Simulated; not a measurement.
Entries from a set of simulations; values are calculated unless marked as measured.

**Simulated STM of Fe monolayer on Ir(100), started ferromagnetic**

The cell holds 10 atoms: 8 Ir and 2 Fe. Its edges and angles: a = 3.840 Å, b = 3.840 Å, c = 24.606 Å, α = 90.0°, β = 90.0°, γ = 90.0°. Vacuum lies along c.

```
Ir Fe
1.0
     3.84000    0.00000    0.00000
     0.00000    3.84000    0.00000
     0.00000    0.00000   24.60647
Ir Fe
8 2
Direct
  0.00000 0.00000 0.34544
  0.50000 0.50000 0.34544
  0.00000 0.50000 0.42347
  0.50000 0.00000 0.42347
  0.00000 0.00000 0.50222
  0.50000 0.50000 0.50222
  0.00000 0.50000 0.58214
  0.50000 0.00000 0.58214
  0.00000 0.00000 0.65320
  0.50000 0.50000 0.65320
```

```yaml
method: plane-wave DFT, PBE, built-in PAW; Tersoff-Hamann images (and 3 further levels or steps)
program: unnamed code
settings_of_one_run: cutoff 420 eV, 16×16×1 k-mesh, Fermi-Dirac occupations, smearing width 0.05 eV, collinear spin, surface Fe monolayer on Ir(100), started ferromagnetic, biases (-0.05, -0.4, -1.2, 0.05, 0.4, 1.2) V, heights (3.5) Å, PAW set soft 2, starting moments 0 0 0 0 0 0 0 0 3 3 μB
cost: 6 runs, 6.9 min in all on 8 threads of AMD EPYC 9B14 (Zen 4), shared host (the runs of this entry)
notes: In doubt: warnings of the run leave room for a lower electronic state (in some of the runs), so energies may not be the lowest and differences between runs may mislead. The run is spin-polarised, with a total moment of 5.88 μB a cell (absolute 6.63). The program’s warnings: xc potential rough in thin density. Windows of 0.1 eV or less hold few states of the mesh, so their images are sensitive to sampling. The in-plane cell was held at the value typed in, not relaxed. Spin-orbit coupling is left out, which matters for the bands of elements this heavy. The program flags that a lower electronic or magnetic state may exist in some of these runs, so differences between them are in doubt.
work_function: 4.29 eV
filled_states_sample_bias_minus_0p05_v_setpoint_the_mean_density_at_3p5_a: corrugation 0.018 Å, highest over Ir
filled_states_sample_bias_minus_0p4_v_setpoint_the_mean_density_at_3p5_a: corrugation 0.059 Å, highest over Ir
filled_states_sample_bias_minus_1p2_v_setpoint_the_mean_density_at_3p5_a: corrugation 0.044 Å, highest over Ir
empty_states_sample_bias_plus_0p05_v_setpoint_the_mean_density_at_3p5_a: corrugation 0.015 Å, highest 1.4 Å off the nearest upper atom (Fe)
empty_states_sample_bias_plus_0p4_v_setpoint_the_mean_density_at_3p5_a: corrugation 0.0060 Å, too flat to name a site
empty_states_sample_bias_plus_1p2_v_setpoint_the_mean_density_at_3p5_a: corrugation 0.054 Å, highest over Fe
```

The bright spots lie over Ir in the filled states and over a site between the upper atoms or, by bias and height, over Fe in the empty states, with corrugations from 0.0060 to 0.059 Å. Between 3 and 5 Å the density falls as exp(−2κz) with κ from 0.99 to 1.16 Å⁻¹, so the current drops by a factor of 7.3 to 10 per ångström.

[Logs are printed without paths, hosts, clocks, repeated set-up lines and the standing remarks that a program may print on its own settings, such as how far it seeks lower states.]

[Hosts, paths, dates, database ids (printed as entryN), source tags and the programs' standing remarks are cut or masked in the printed files.]
